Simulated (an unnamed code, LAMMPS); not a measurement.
# A ladder of settings on Li+ BF4- in propylene carbonate and diethyl carbonate at 400 K (222 atoms), part 2 of 2

Aim: see how far forces, energy, pressure and gap of Li+ BF4- in propylene carbonate and diethyl carbonate at 400 K (222 atoms) move when the settings change, and what each change costs. A setting counts as converged where the r.m.s. difference of forces stays under 1 % of the r.m.s. force.

unnamed code; Kohn-Sham DFT, PBE+D4, PAW (set soft_2), plane waves.

The cell: 59 C, 39 O, 106 H, 3 B, 12 F and 3 Li. The network of contacts between molecules at the start is that of the classical potential that made the cell. The density was typed from a rule of thumb and may lie off the real one at this temperature. Only the Γ point is sampled, in a cell whose shortest periodic width is 14 Å.

So far. Step 6 (Dispersion off): Forces differ from the reference by 5.9 meV/Å r.m.s., 0.59 % of their size; the pressure by +0.62 GPa. Step 7 (Functional PBEsol+D4): Forces differ from the reference by 136 meV/Å r.m.s., 13 % of their size; the pressure by -0.75 GPa and the gap by -0.016 eV.

## Step 9: What the reference run shows (continued)

Valence density in the bc plane at fractional x = 0.223, with atoms of O and C and H and B and F and Li within 0.2 Å of it. It is the smooth field of the valence electrons, not physical close to the nuclei.

Values in units of 1e0 e/Å³, 13 rows by 16 columns, each cell a mean:
```
0.8 1.6 0.4 0.8 0.3 0.0 0.0 0.0 0.0 0.0 0.0 0.0 0.0 0.0 0.0 0.1
0.2 0.3 0.1 0.0 0.0 0.0 0.0 0.0 0.0 0.0 0.0 0.0 0.0 0.0 0.0 0.0
0.0 0.2 1.5 0.5 0.6 1.2 0.1 0.0 0.0 0.1 0.0 0.0 0.0 0.1 0.1 0.0
0.0 0.4 3.2 1.0 0.4 0.6 0.1 0.0 0.0 0.1 0.0 0.0 0.0 0.0 0.0 0.0
0.1 0.7 0.1 0.1 0.0 0.0 0.0 0.0 0.0 0.1 0.0 0.0 0.0 0.0 0.1 0.1
0.1 0.3 0.8 0.8 0.1 0.2 0.1 0.0 0.1 1.0 0.5 0.0 0.0 0.1 0.5 0.3
4.4 0.3 3.3 3.7 0.6 3.7 1.0 0.0 0.0 0.2 0.2 0.0 0.1 0.8 0.6 2.1
1.2 0.3 0.2 0.8 0.3 0.2 0.1 0.0 0.0 0.2 1.2 0.4 0.2 0.9 0.3 0.5
0.4 2.4 0.2 0.7 0.2 0.1 0.0 0.0 0.0 0.1 0.3 0.3 0.3 0.1 0.0 0.0
0.1 0.0 0.0 0.0 0.1 0.7 0.3 0.1 0.2 0.6 1.1 0.2 0.7 1.8 0.3 0.3
0.1 0.0 0.0 0.1 1.0 1.1 0.8 0.4 1.0 1.4 1.1 0.2 0.1 0.3 0.6 0.5
0.0 0.0 0.0 0.1 0.1 0.3 1.4 1.1 0.5 0.2 0.0 0.0 0.0 0.0 0.3 0.2
0.2 0.2 0.2 1.3 0.4 0.1 0.7 0.2 0.0 0.0 0.0 0.0 0.0 0.0 0.1 0.1
```
Columns run along b (13.6 Å), rows up along c (13.6 Å). Atoms in or near the plane, at fractional coordinates: O at (0.15, 0.74), C at (0.42, 0.12), C at (0.56, 0.19), H at (0.26, 0.17), H at (0.39, 0.04), B at (0.91, 0.51), F at (0.00, 0.47), F at (0.18, 0.50), Li at (0.07, 0.35).

Mean Löwdin charges: B +0.88, C -0.01, F -0.38, H +0.20, Li +0.79, O -0.32 e (they miss 1.2 % of the electrons, so they add up to more than the cell's charge).

## Step 10: Local order

Bonds and neighbours are counted at the geometry of the runs.

Density 1.14 g/cm³, 11.33 Å³ an atom.

Pair distribution functions g(r), in bins of 0.2 Å:

```
r (Å)  total   H-H   H-C   H-O   H-F   H-B  H-Li
 1.00   1.85  0.00  7.30  0.00  0.00  0.00  0.00
 1.20   2.12  0.00  6.75  0.00  0.00  0.00  0.00
 1.40   1.46  0.00  0.00  0.00  0.00  0.00  0.00
 1.60   0.41  0.51  0.00  0.00  0.00  0.00  0.00
 1.80   0.91  3.84  0.05  0.00  0.00  0.00  0.00
 2.00   0.57  0.23  0.54  1.58  0.00  0.00  0.00
 2.20   1.72  0.88  3.20  1.35  0.00  0.00  0.00
 2.40   0.97  1.42  0.30  0.68  0.54  0.00  0.52
 2.60   0.83  1.31  0.45  1.47  1.05  0.00  0.00
 2.80   0.67  0.75  0.74  1.28  0.39  0.00  0.00
 3.00   0.75  1.15  0.66  0.83  1.03  0.69  0.36
 3.20   0.76  0.74  0.88  1.14  0.30  0.32  0.00
 3.40   0.89  0.68  0.87  1.11  0.88  1.35  0.83
 3.60   0.91  0.84  0.99  1.05  0.61  0.95  0.97
 3.80   0.96  0.84  0.94  1.17  0.87  1.74  0.23
 4.00   1.04  1.07  0.95  1.09  1.36  1.38  1.17
 4.20   1.01  0.86  1.02  1.03  0.93  0.53  1.45
 4.40   1.02  1.01  0.92  1.12  0.85  0.66  1.46
 4.60   1.04  0.94  1.00  1.25  0.70  1.17  0.88
 4.80   1.04  0.93  1.06  1.06  0.89  1.36  0.68
 5.00   1.03  1.03  1.23  0.97  0.82  0.51  0.51
 5.20   1.04  1.05  1.09  1.07  0.76  1.06  0.69
 5.40   1.00  0.82  1.06  1.08  1.27  0.98  1.19
 5.60   1.09  1.20  1.10  0.88  1.13  0.70  1.60
 5.80   1.04  1.06  1.04  0.85  0.91  1.02  1.03
 6.00   1.07  1.08  1.15  1.08  1.04  0.61  1.31
 6.20   0.99  1.02  1.02  1.03  1.03  0.81  1.31
 6.40   1.04  1.09  1.02  1.13  0.94  0.92  1.47
```

Bonds by pair of elements; cutoffs follow the first minimum of g(r), held within bounds set by covalent radii, and pairs that aren't listed don't count as bonded:

```csv
pair A-B,cutoff (Å),bonds,mean length (Å),spread (Å),shortest (Å),B about A,A about B
H-C,1.34,106,1.1,0.032,1.03,1,1.80
C-C,1.85,26,1.52,0.031,1.46,0.881,0.881
C-O,1.73,65,1.36,0.083,1.19,1.10,1.67
O-Li,2.48,6,1.96,0.072,1.87,0.154,2
F-B,1.72,12,1.42,0.017,1.38,1,4
F-Li,2.33,7,2.04,0.127,1.88,0.583,2.33
```

How many atoms have how many bonded neighbours:

```
element  mean    1   2   3   4  5
      B     4    0   0   0   3  0
      C  3.78    0   0  13  46  0
      F  1.58    6   5   1   0  0
      H     1  106   0   0   0  0
     Li  4.33    0   0   0   2  1
      O  1.82    7  32   0   0  0
```

Rings of the network by King's shortest-path rule, up to 12 atoms, one path for each pair of neighbours; H, halogens, alkali and alkaline-earth atoms are left out, and the last column divides by all other atoms, bonded or not:

```csv
ring size (atoms),rings,per network atom
5,6,0.059
```

With the cutoffs above, all B atoms have 4, 78 % of C atoms have 4, 50 % of F atoms have 1 and all H atoms have 1 bonded neighbour. All rings counted have 5 atoms.

Local excerpt of 12 atoms (numbers count through the whole input) about C193, which bears the longest force; x, y, z are measured from there.

| atom | x | y | z | distance (Å) | bonds | Löwdin charge (e) | Fx | Fy | Fz (eV/Å) |
| --- | --- | --- | --- | --- | --- | --- | --- | --- | --- |
| C193 | 0.00 | 0.00 | 0.00 | 0.00 | 4 | 0.10 | -2.79 | -3.31 | -0.15 |
| H202 | -0.04 | -0.38 | -1.02 | 1.09 | 1 | 0.20 | 1.21 | 0.17 | -0.49 |
| O198 | 0.68 | 1.16 | 0.24 | 1.37 | 2 | -0.25 | 1.11 | 1.14 | -0.37 |
| C194 | -1.45 | 0.34 | 0.22 | 1.51 | 4 | -0.07 | -0.13 | -0.72 | 2.17 |
| C192 | 0.35 | -1.13 | 0.97 | 1.52 | 4 | -0.45 | 0.42 | -0.51 | -0.35 |
| H201 | 1.40 | -1.33 | 0.70 | 2.05 | 1 | 0.17 | 0.22 | -0.22 | 0.95 |
| H203 | -1.96 | 0.74 | -0.60 | 2.18 | 1 | 0.22 | -1.02 | 0.80 | -1.83 |
| H200 | -0.20 | -2.08 | 0.72 | 2.21 | 1 | 0.21 | 0.23 | 0.96 | 0.10 |
| H199 | 0.14 | -0.85 | 2.04 | 2.21 | 1 | 0.18 | 0.48 | -0.28 | -0.90 |
| H204 | -2.06 | -0.48 | 0.66 | 2.22 | 1 | 0.22 | 0.45 | 0.30 | -0.38 |
| C196 | -0.06 | 1.98 | 1.02 | 2.22 | 3 | 0.69 | -0.69 | 0.27 | 0.25 |
| O195 | -1.34 | 1.35 | 1.21 | 2.26 | 2 | -0.30 | 1.73 | 2.73 | 0.87 |

The column of bonds counts only the pairs H-C within 1.34 Å, C-C within 1.85 Å, C-O within 1.73 Å, O-Li within 2.48 Å, F-B within 1.72 Å, F-Li within 2.33 Å; other neighbours, such as metal atoms beside each other in a compound, aren't counted, and periodic images can show an atom twice.

## Step 11: Summary of results

```
free energy per atom                             : -222.5984 eV/atom
pressure                                         : 0.7768 GPa
r.m.s. force component                           : 1.011 eV/Å
gap (highest filled to lowest empty level) : 4.923 eV
wall time of the 5 DFT runs                      : 8.6 min
```

**Reading.** No finished run tests a higher cutoff or a denser k-mesh on its own, so convergence there is open. Of the numerical variants, support functions low (0.58 %) stays within 1 % of the reference; cutoff 200 eV (79 %) lies over 1 %. Among the changes of functional, dispersion, potentials or spin set against this reference, functional PBEsol+D4 moves the forces most, by 136 meV/Å r.m.s. (13 %). At 222 atoms the run with support functions low takes roughly 4.0 times the time of plane waves (whose run also made extra analyses, so the like-for-like ratio is larger), in 15 SCF cycles against 11. Differences between support functions and plane waves include what basis error the plane-wave run still has.

Between filled and empty levels lie 4.92 eV (at Γ alone); a semilocal functional tends to put such gaps too low. In a disordered cell it changes from sample to sample and from frame to frame. With the cutoffs above, all B atoms have 4, 78 % of C atoms have 4, 50 % of F atoms have 1 and all H atoms have 1 bonded neighbour.

Caveats: The force components of 1.0 eV/Å r.m.s. reflect the temperature of the frame as well as the gap between the generating potential and DFT, above all in bond lengths inside molecules. The pressure of a single frame lacks the kinetic term.

Measured cost of this study's runs, whether or not they are used above (Li3B3H106C59O39F12, 222 atoms), on shared hosts:

| program | run | level | k-mesh | cutoff | hardware | wall time |
| --- | --- | --- | --- | --- | --- | --- |
| unnamed code | SCF and DOS | PBE+D4 | 1×1×1 | 420 eV | 4 threads of Arm Neoverse V2 | 70 s |
| unnamed code | SCF and DOS (altered settings) | PBE+D4 | 1×1×1 | 200 eV | 4 threads of Arm Neoverse V2 | 30 s |
| unnamed code | SCF and DOS | PBE+D4, low-accuracy support functions | 1×1×1 | 420 eV | 4 threads of Arm Neoverse V2 | 4.6 min |
| unnamed code | SCF and DOS | PBE | 1×1×1 | 420 eV | 4 threads of Arm Neoverse V2 | 67 s |
| unnamed code | SCF and DOS | PBEsol+D4 | 1×1×1 | 420 eV | 4 threads of Arm Neoverse V2 | 73 s |

[Logs are printed without paths, hosts, clocks, repeated set-up lines and the standing remarks that a program may print on its own settings, such as how far it seeks lower states.]

[Hosts, paths, dates, database ids (printed as entryN), source tags and the programs' standing remarks are cut or masked in the printed files.]
